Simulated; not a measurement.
# Phonon-limited resistivity of ThRu2 (Fd-3m)

Aim: how strongly do electrons couple to phonons in ThRu2 (Fd-3m), and what resistivity does that give?

Main program and level: unnamed code; DFT PBEsol, scalar-relativistic, plane waves, PAW.

### 1. The starting structure

It takes space group Fd-3m (No. 227, cubic). Conventional cell: a = 7.652 Å, b = 7.652 Å, c = 7.652 Å, α = 90.00°, β = 90.00°, γ = 90.00°. Th has 12 Ru at 3.17 Å and 4 Th at 3.31 Å nearest. Nearest to Ru lie 6 Ru at 2.71 Å and 6 Th at 3.17 Å. Farther neighbours are not listed.

### 2. Ground state at the measured cell

The cubic cell is held at the measured volume, so this step is a single point, with the mesh and smearing of its input.

input.yaml

```yaml
crystal:
  lattice:
    - [0.0, 3.826, 3.826]
    - [3.826, 0.0, 3.826]
    - [3.826, 3.826, 0.0]
  atoms:
    - { symbol: Th, position: [0.0, 0.0, 0.0] }
    - { symbol: Th, position: [0.25, 0.25, 0.25] }
    - { symbol: Ru, position: [0.625, 0.625, 0.625] }
    - { symbol: Ru, position: [0.125, 0.625, 0.625] }
    - { symbol: Ru, position: [0.625, 0.625, 0.125] }
    - { symbol: Ru, position: [0.625, 0.125, 0.625] }
kpoints:
  mp_grid: { grid: [6, 6, 6] }
hamiltonian:
  xc: pbesol
scf:
  occupations: { method: gaussian, width: 0.1 }
output:
  forces: true
  stress: true
  eigenvalues: true
```

Launch:

```sh
$ dft run input.yaml --threads 4 --pin off --max-ram 20480MiB --backend cpu --events-out ev --progress --plain --runs-dir out
```

Numbers of over 12 decimals in the logs are rounded to 6 here.

The log of the run:

```text
Engine: dft, aarch64-unknown-linux-gnu
Pseudopotentials: kind: paw
Pseudopotential: Th, paw, valence charge 12, recommended cutoff 420 eV (normal), Th.paw
Pseudopotential: Ru, paw, valence charge 16, recommended cutoff 420 eV (normal), Ru.paw
Functional definition: PBEsol
  exchange = pbesol_x
  correlation = pbesol_c
Crystal: 6 atoms, lattice volume = 112.012 Å³
Basis set: ecut = 420 eV, 2133 PW (Γ), exchange–correlation on 80×80×80 points (8 copies of the dense FFT grid, shifted against one another)
Bands: 53, of which v1, the nominal top of the filled ones, is band 44 counted from 1 (43 counted from 0)
Symmetry: 48 space group operations
Space group: Fd-3m (ITA 227), of the structure as read, at distance tolerance 4.8e-5 Å
k-points: 16 of 216
Non-local potential: Th, projectors of the file, l = 0: 3, l = 1: 2, l = 2: 2, l = 3: 3
Non-local potential: Ru, projectors of the file, l = 0: 3, l = 1: 2, l = 2: 2, l = 3: 1
PAW form: soft (Blöchl's): semilocal exchange-correlation on the pseudo side does not see the compensation charge
PAW frozen core: Th, regenerated for the run's functional, and the local potential with it (the file was generated under x = pbe(κ = 0.804, μ = 0.219515), c = pbe(β = 0.066725))
PAW frozen core: Ru, regenerated for the run's functional, and the local potential with it (the file was generated under x = pbe(κ = 0.804, μ = 0.219515), c = pbe(β = 0.066725))
PAW one-centre angular grid: Th, 590 points (default); XC on 64 Gauss nodes
PAW one-centre angular grid: Ru, 590 points (default); XC on 64 Gauss nodes
Initial density: superposition of atomic densities (neutral atoms: chi_scale 0, normalization atom), corrected by the library's trained network
Initial wavefunctions: pseudopotential atomic-orbital guess
Functional: x = pbesol(κ = 0.804, μ = 0.123457), c = pbesol(β = 0.046)
SCF iter   1: F=—  HF=-49379.863457 eV  |F-HF|=—  |Δ(HF+E_count)|=         —  Δρ=7.02e-3  dr2=8.01e-2  ethr=1.77e-3  ⟨swp⟩=5.7  Hψ=3031  notcnv=0
preconditioner: auto → Kerker (q_TF=auto, 2.621 Å⁻¹)  [metal: Δε(μ)=0.013 eV  Ē_g=7.169 eV  σ=0.100 eV  W_gap=0.07  n_scr=26 (ndim 8)  ℏωp=25.3 eV  f_vac=0.000  D(μ)=8.12/eV (n_scr^D=88)]
SCF iter   2: F=—  HF=-49379.856712 eV  |F-HF|=—  |Δ(HF+E_count)|=   6.75e-3  Δρ=2.67e-3  dr2=9.75e-3  ethr=9.10e-5  ⟨swp⟩=1.4  Hψ=1151  notcnv=0  defer=1
SCF iter   3: F=—  HF=-49379.855617 eV  |F-HF|=—  |Δ(HF+E_count)|=   1.09e-3  Δρ=5.73e-4  dr2=4.56e-4  ethr=1.11e-5  ⟨swp⟩=2.0  Hψ=1107  notcnv=0  defer=1
SCF iter   4: F=—  HF=-49379.855595 eV  |F-HF|=—  |Δ(HF+E_count)|=   2.22e-5  Δρ=2.42e-4  dr2=6.29e-5  ethr=5.18e-7  ⟨swp⟩=2.0  Hψ=1199  notcnv=0  defer=1
SCF iter   5: F=—  HF=-49379.855582 eV  |F-HF|=—  |Δ(HF+E_count)|=   1.29e-5  Δρ=1.15e-4  dr2=1.71e-5  ethr=7.15e-8  ⟨swp⟩=1.8  Hψ=841  notcnv=0  defer=1
SCF iter   6: F=—  HF=-49379.855580 eV  |F-HF|=—  |Δ(HF+E_count)|=   2.24e-6  Δρ=2.21e-5  dr2=6.31e-7  ethr=1.94e-8  ⟨swp⟩=2.2  Hψ=1119  notcnv=0  defer=1
SCF iter   7: F=-49379.855580 eV  HF=-49379.855580 eV  |F-HF|=5.75e-10  |Δ(HF+E_count)|=   5.48e-8  Δρ=1.19e-6  dr2=1.09e-9  ethr=1.14e-10  ⟨swp⟩=10.6  Hψ=3697  notcnv=0
SCF 1 converged in 7 iterations: F = -49379.855580 eV  dr2 = 1.09e-9
  greatest PAW one-centre occupation: 0.999 electrons in one spin orbital (limit 2), on the Ru atom at site 4 (counted from 0), in its partial waves of l = 0
SCF converged after 7 iterations
Free energy (F): -49379.855580 eV
Harris-Foulkes:  -49379.855580 eV  (|F-HF|=5.75e-10)
Internal energy: -49379.816766 eV  (E = F + TS)
E sigma→0 (E₀):  -49379.836173 eV
Entropy (-TS):   -0.038814 eV (-6.469 meV/atom)
Fermi energy:    20.092051 eV
--- Per-component energies (eV) ---
  E_band       = -281.346394
  E_kinetic    = 2516.221165
  E_local      = -7301.590692  (includes V_loc(G=0)·N_el)
  E_nonlocal   = 1705.530299
  E_hartree    = 2550.489451
  E_xc         = -1531.340411
  E_vxc        = -1312.450975  (∫ρ·V_xc dr)
  E_paw        = -37349.184497  (= ΣΔE_a)
  E_vpaw       = -990.036654  (= ΣTr[D̂ρ^β])
  E_aug_tail   = -0.000777  (compensation charges beyond the density's cutoff)
  E_ewald      = -9971.229145
  E_core_change = 1.287841  (= ΣΔE_core)
  E_smearing   = -0.038814  (= −TS)
  E_closure    = 0.000000  (closes the sum)
  Σ components = -49379.855580   (vs F -49379.855580, Δ=0.00e0)
--- Forces (eV/Å), atoms counted from 1 ---
  atom   1  Th     0.00000000    -0.00000000    -0.00000000
  atom   2  Th     0.00000000     0.00000000     0.00000000
  atom   3  Ru     0.00000000    -0.00000000     0.00000000
  atom   4  Ru     0.00000000    -0.00000000     0.00000000
  atom   5  Ru     0.00000000    -0.00000000    -0.00000000
  atom   6  Ru     0.00000000     0.00000000    -0.00000000
  max |Σ_I F_I| component: 4.16e-17 eV/Å
--- Stress (GPa, compression-positive) ---
       -5.908309       0.000000       0.000000
        0.000000      -5.908309      -0.000000
       -0.000000      -0.000000      -5.908309
  P = ⅓ Tr σ = -5.9083 GPa (-59.083 kbar)
--- Band table (eV; the first three rows and the last of 16) ---
  k-point 0: bands = [... 40 lower, 19.7394, 19.7394, 19.8487, 19.8487, 21.0706, 21.0706, 21.0706, 21.5241, ... 5 higher]
  k-point 1: bands = [... 40 lower, 19.7041, 19.7041, 20.0112, 20.0112, 20.2418, 20.6374, 20.6374, 20.8832, ... 5 higher]
  k-point 2: bands = [... 40 lower, 19.4153, 19.6611, 19.6611, 20.0666, 20.0666, 20.5788, 20.6595, 20.6595, ... 5 higher]
  k-point 15: bands = [... 40 lower, 19.2789, 19.2789, 19.4899, 19.4899, 20.2998, 20.2998, 21.1603, 21.1603, ... 5 higher]
```

The job ended after 1.4 s (4 threads of Arm Neoverse V2, shared host; peak memory 0.51 GiB).

The column dr2 measures how far the density is from self-consistency, as an energy; F and HF (Harris–Foulkes) agree once it is small.

This step gave:

* pressure: -5.908 GPa
* volume per atom: 18.67 Å³/atom
* metallic on mesh: yes
* gap on the k-mesh: 0 eV

The run ends at a pressure of -5.91 GPa.

### 3. Ground state at the measured cell

The cubic cell is held at the measured volume, so this step is a single point, with the mesh and smearing of its input.

Changes to input.yaml since step 2:

```diff
@@ -17,3 +17,3 @@
 scf:
-  occupations: { method: gaussian, width: 0.1 }
+  occupations: { method: methfessel_paxton, width: 0.2 }
 output:
```

The log of the run:

```text
[the first part of the log is left out]
  E_band       = -281.423867
  E_kinetic    = 2516.171242
  E_local      = -7301.460672  (includes V_loc(G=0)·N_el)
  E_nonlocal   = 1705.499760
  E_hartree    = 2550.413342
  E_xc         = -1531.339186
  E_vxc        = -1312.448575  (∫ρ·V_xc dr)
  E_paw        = -37349.169717  (= ΣΔE_a)
  E_vpaw       = -990.014633  (= ΣTr[D̂ρ^β])
  E_aug_tail   = -0.000777  (compensation charges beyond the density's cutoff)
  E_ewald      = -9971.229145
  E_core_change = 1.287841  (= ΣΔE_core)
  E_smearing   = -0.012193  (= −TS)
  E_closure    = 0.000000  (closes the sum)
  Σ components = -49379.839505   (vs F -49379.839505, Δ=0.00e0)
[...]
--- Stress (GPa, compression-positive) ---
       -5.912117      -0.000000       0.000000
        0.000000      -5.912117       0.000000
        0.000000       0.000000      -5.912117
  P = ⅓ Tr σ = -5.9121 GPa (-59.121 kbar)
--- Band table (eV; the first three rows and the last of 16) ---
[...]
```

Elapsed: 1.4 s, on 4 threads; peak memory 0.51 GiB; 4.8 s of CPU time.

This step gave:

```
pressure : -5.912 GPa
```

Against step 2 (now occupations Methfessel-Paxton and smearing width 0.2 eV), the free energy moves by +2.7 meV an atom. At -5.9 GPa the cell is away from the equilibrium volume of this level: left free, it would shrink.

### 4. Phonons: q 2×2×2, k 4×4×4

Couplings are defined for a stable lattice alone, so phonons come first.

input.yaml, the sections that differ from step 3:

```yaml
kpoints:
  mp_grid: { grid: [4, 4, 4] }
output:
  eigenvalues: true
phonons:
  method: dfpt
  qmesh: [2, 2, 2]
  temperatures: { t_max: 400, t_step: 50 }
  qpath:
    path:
      - [[0.0, 0.0, 0.0], [0.5, 0.0, 0.5], [0.625, 0.25, 0.625]]
      - [[0.375, 0.375, 0.75], [0.0, 0.0, 0.0], [0.5, 0.5, 0.5], [0.5, 0.25, 0.75], [0.5, 0.0, 0.5]]
    npoints: 10
# crystal, hamiltonian, scf: as in step 3
```

The log of the run:

```text
Warning: phonons: the dynamical matrix that this run interpolates holds no multipole term above the dipole-dipole one, and a site of this crystal is no centre of inversion, so its interpolated transverse optical and acoustic branches and sound speeds can stay off near Gamma, and the density of states and the thermodynamics with them. What a run solves at a wave vector of phonons.qpoints, Gamma apart, where the deck admits one, is free of this, and under fd what a larger phonons.supercell samples
[...]
Crystal: 6 atoms, lattice volume = 112.012 Å³
Basis set: ecut = 420 eV, 2133 PW (Γ), exchange–correlation on 80×80×80 points (8 copies of the dense FFT grid, shifted against one another)
Bands: 53, of which v1, the nominal top of the filled ones, is band 44 counted from 1 (43 counted from 0)
Symmetry: 48 space group operations
k-points: 8 of 64
[...]
SCF iter   1: F=—  HF=-49379.840913 eV  |F-HF|=—  |Δ(HF+E_count)|=         —  Δρ=9.65e-3  dr2=1.51e-1  ethr=1.77e-3  ⟨swp⟩=5.5  Hψ=1430  notcnv=0
[...]
SCF iter   9: F=-49379.820116 eV  HF=-49379.820116 eV  |F-HF|=7.28e-12  |Δ(HF+E_count)|=  1.46e-11  S|Δr|=    0.00e0  Δρ=4.44e-8  dr2=1.62e-12  ethr=1.00e-12  ⟨swp⟩=11.5  Hψ=2114  notcnv=0
SCF 1 converged in 9 iterations: F = -49379.820116 eV  dr2 = 1.62e-12
[...]
iter 1 solved again at ethr=3.07e-7 eV; its pass at ethr=3.10e-3 eV (dr2=2.71e-4 eV) is discarded
SCF iter   1: F=—  HF=-49379.820117 eV  |F-HF|=—  |Δ(HF+E_count)|=         —  Δρ=2.47e-7  dr2=5.36e-11  ethr=3.07e-7  ⟨swp⟩=4.4  Hψ=2824  notcnv=0
eigensolver tolerance schedule: the retry pair's looser diagonalisation over-reported the residual by 5048410.92 of it (diagonalisation noise at an unbounded share of the residual, at the tolerance the schedule requests for it); recorded, not acted on — ethr = c·dr2/N_el stays at c = 1.0e-1
[...]
SCF iter   2: F=—  HF=-49379.820116 eV  |F-HF|=—  |Δ(HF+E_count)|=   3.77e-7  S|Δr|=    0.00e0  Δρ=1.25e-7  dr2=1.01e-11  ethr=1.00e-12  ⟨swp⟩=4.1  Hψ=1290  notcnv=0
SCF iter   3: F=-49379.820116 eV  HF=-49379.820116 eV  |F-HF|=0.00e0  |Δ(HF+E_count)|=  1.46e-11  S|Δr|=    0.00e0  Δρ=8.55e-8  dr2=4.85e-12  ethr=1.00e-12  ⟨swp⟩=4.9  Hψ=873  notcnv=0
SCF 2 converged in 3 iterations: F = -49379.820116 eV  dr2 = 4.85e-12
phonons: the bands overlap, so this run is a metal and interpolates without the dipole-dipole term. If the crystal is really an insulator or semiconductor, its LO-TO splitting is missing
NSCF: frozen V_eff on 8 k-points
[...]
DFPT response loops at q = (0, 0, 0) (fractional): preconditioner auto → Kerker (q_TF=auto, 2.621 Å⁻¹) (partly filled bands, converged f_vac=0.000); β = 1.00, the filter's whole step (`scf.mixing.beta` (0.50) is not read by the response loops under this deck's `scf.mixing.preconditioner`; to damp them name `kerker` or `kerker_dos`, under which they read `scf.mixing.beta`, and type it under 1.00, their step now; both keys bind the ground state too); Broyden in place of MSR1
[...]
SCF converged after 9 iterations
Stability not checked: this state was not tested for a lower state beside it, because cold or Methfessel-Paxton smearing, or corrected tetrahedra, fill the levels in a way that the test cannot read (fill_not_monotonic; see scf.lower_state_search)
Free energy (F): -49379.820116 eV
[...]
Internal energy: -49379.818851 eV  (E = F + TS)
E sigma→0 (E₀):  -49379.819800 eV
Entropy (-TS):   -0.001265 eV (-0.211 meV/atom)
Fermi energy:    20.054916 eV
[...]
--- Band table (eV; the first three rows and the last of 8) ---
  k-point 0: bands = [... 40 lower, 19.7086, 19.7086, 19.8204, 19.8204, 21.0678, 21.0678, 21.0678, 21.5329, ... 5 higher]
  k-point 1: bands = [... 40 lower, 19.6485, 19.6741, 19.6741, 20.0723, 20.0723, 20.5755, 20.5783, 20.5783, ... 5 higher]
  k-point 2: bands = [... 40 lower, 19.3016, 19.6209, 19.6209, 20.2450, 20.2450, 20.4023, 20.4023, 20.8115, ... 5 higher]
  k-point 7: bands = [... 40 lower, 19.3506, 19.3506, 19.4039, 19.4039, 20.3404, 20.3404, 21.2272, 21.2272, ... 5 higher]
--- Phonons (Γ-DFPT): 2 representative perturbations + reference (Σ response iterations 6) ---
  ASR residual: 9.809e-5 → 0.000e0 eV/Å²; symmetrization residual: 7.110e-6 eV/Å²
  ASR residual per site (eV/Å²): 4.04e-5 4.04e-5 9.81e-5 9.81e-5 9.81e-5 9.81e-5
  Γ frequencies (cm⁻¹): 0.00 0.00 0.00 26.92 26.92 26.92 58.84 58.84 58.84 101.23 101.23 101.23 109.01 109.01 141.69 141.69 141.69 229.31
--- Phonons (arbitrary-q DFPT): 3 irreducible q on the 2×2×2 mesh ---
  q = [0.0000, 0.0000, 0.0000] (star 1, of the zone-centre solve; hermiticity 2.28e-6, symmetrization 5.71e-13): -0.00 0.00 0.00 26.92 26.92 26.92 58.84 58.84 58.84 101.23 101.23 101.23 109.01 109.01 141.69 141.69 141.69 229.31
  q = [0.0000, 0.0000, -0.5000] (star 4, 4 solved perturbations in 108 linear systems a pass and spin channel, the states on 36 of 64 k-point pairs; hermiticity 1.16e-6, symmetrization 1.19e-10): 40.75 40.75 42.60 42.60 63.45 66.45 67.32 67.32 102.15 120.78 120.78 121.64 121.64 127.73 149.30 149.30 195.92 203.58
[...]
sum rule: each row above includes the acoustic sum rule's correction from the zone centre's row sums; it moved no ω² by more than (0.59 cm⁻¹)²
  mesh force constants: q→R imaginary residual 1.50e-17; ASR residual 9.809e-5 → 0.000e0 eV/Å²; symmetrization residual 8.882e-15 eV/Å²
  interpolated dispersion: 62 rows × 18 modes
  density of states and harmonic sums: on the 14×14×14 q-mesh, interpolated from the force constants of a 2×2×2 supercell (no non-analytic term)
  largest difference from the sums on the solved wave vectors: F 9.56e-3 eV, S 5.61e-5 and C_V 3.22e-5 eV/K
  zero-point energy: 0.117551 eV/cell   skipped modes (ω ≤ 0): 3   left out of the sums: 6.07e-5 of the cell's modes: C_V's classical limit lies that fraction below 3 k_B per atom; for a crystal, a wire or a layer, F and S can be off by more, and a phonons.interpolated_qmesh denser along its periods is the remedy for the sampling
```

The job ended after 62 s (4 threads; peak memory 1.1 GiB; 3.9 min of CPU time).

This step gave:

```yaml
zero_point_energy: 0.1176 eV/cell
share_of_imaginary_modes_in_the_plain_interpolation_between_solved_wavevectors: 0
highest_frequency_solved_or_plainly_interpolated: 229.3 cm⁻¹
debye_temperature_second_moment: 214 K
```

Solved on the 2×2×2 mesh alone; all other wavevectors are interpolated. Phonon branches along the path, in cm⁻¹:

```csv
point,branch 1,branch 2,branch 3,branch 4,branch 15,branch 16,branch 17,branch 18
Γ,0,0,0,27,142,142,142,229
halfway,36,36,60,60,140,152,152,223
X,51,51,73,73,168,168,196,196
halfway,50,51,68,71,166,166,196,197
U,45,49,65,65,159,160,194,199
jump to K,45,49,65,65,159,160,194,199
halfway,21,39,61,63,140,150,156,221
Γ,0,0,0,27,142,142,142,229
halfway,24,24,49,56,144,144,148,224
L,41,41,43,43,149,149,196,204
halfway,41,46,49,62,150,153,193,203
W,48,48,62,62,160,160,196,196
halfway,50,50,66,66,164,164,196,196
X,51,51,73,73,168,168,196,196
```

Among the solved wavevectors the lowest mode, translations apart, is 26.9 cm⁻¹, so these are real on this k mesh.

(Continued in part 2 of 3.)

[Logs are printed without paths, hosts, clocks, repeated set-up lines and the standing remarks that a program may print on its own settings, such as how far it seeks lower states.]

[Hosts, paths, dates, database ids (printed as entryN), source tags and the programs' standing remarks are cut or masked in the printed files.]
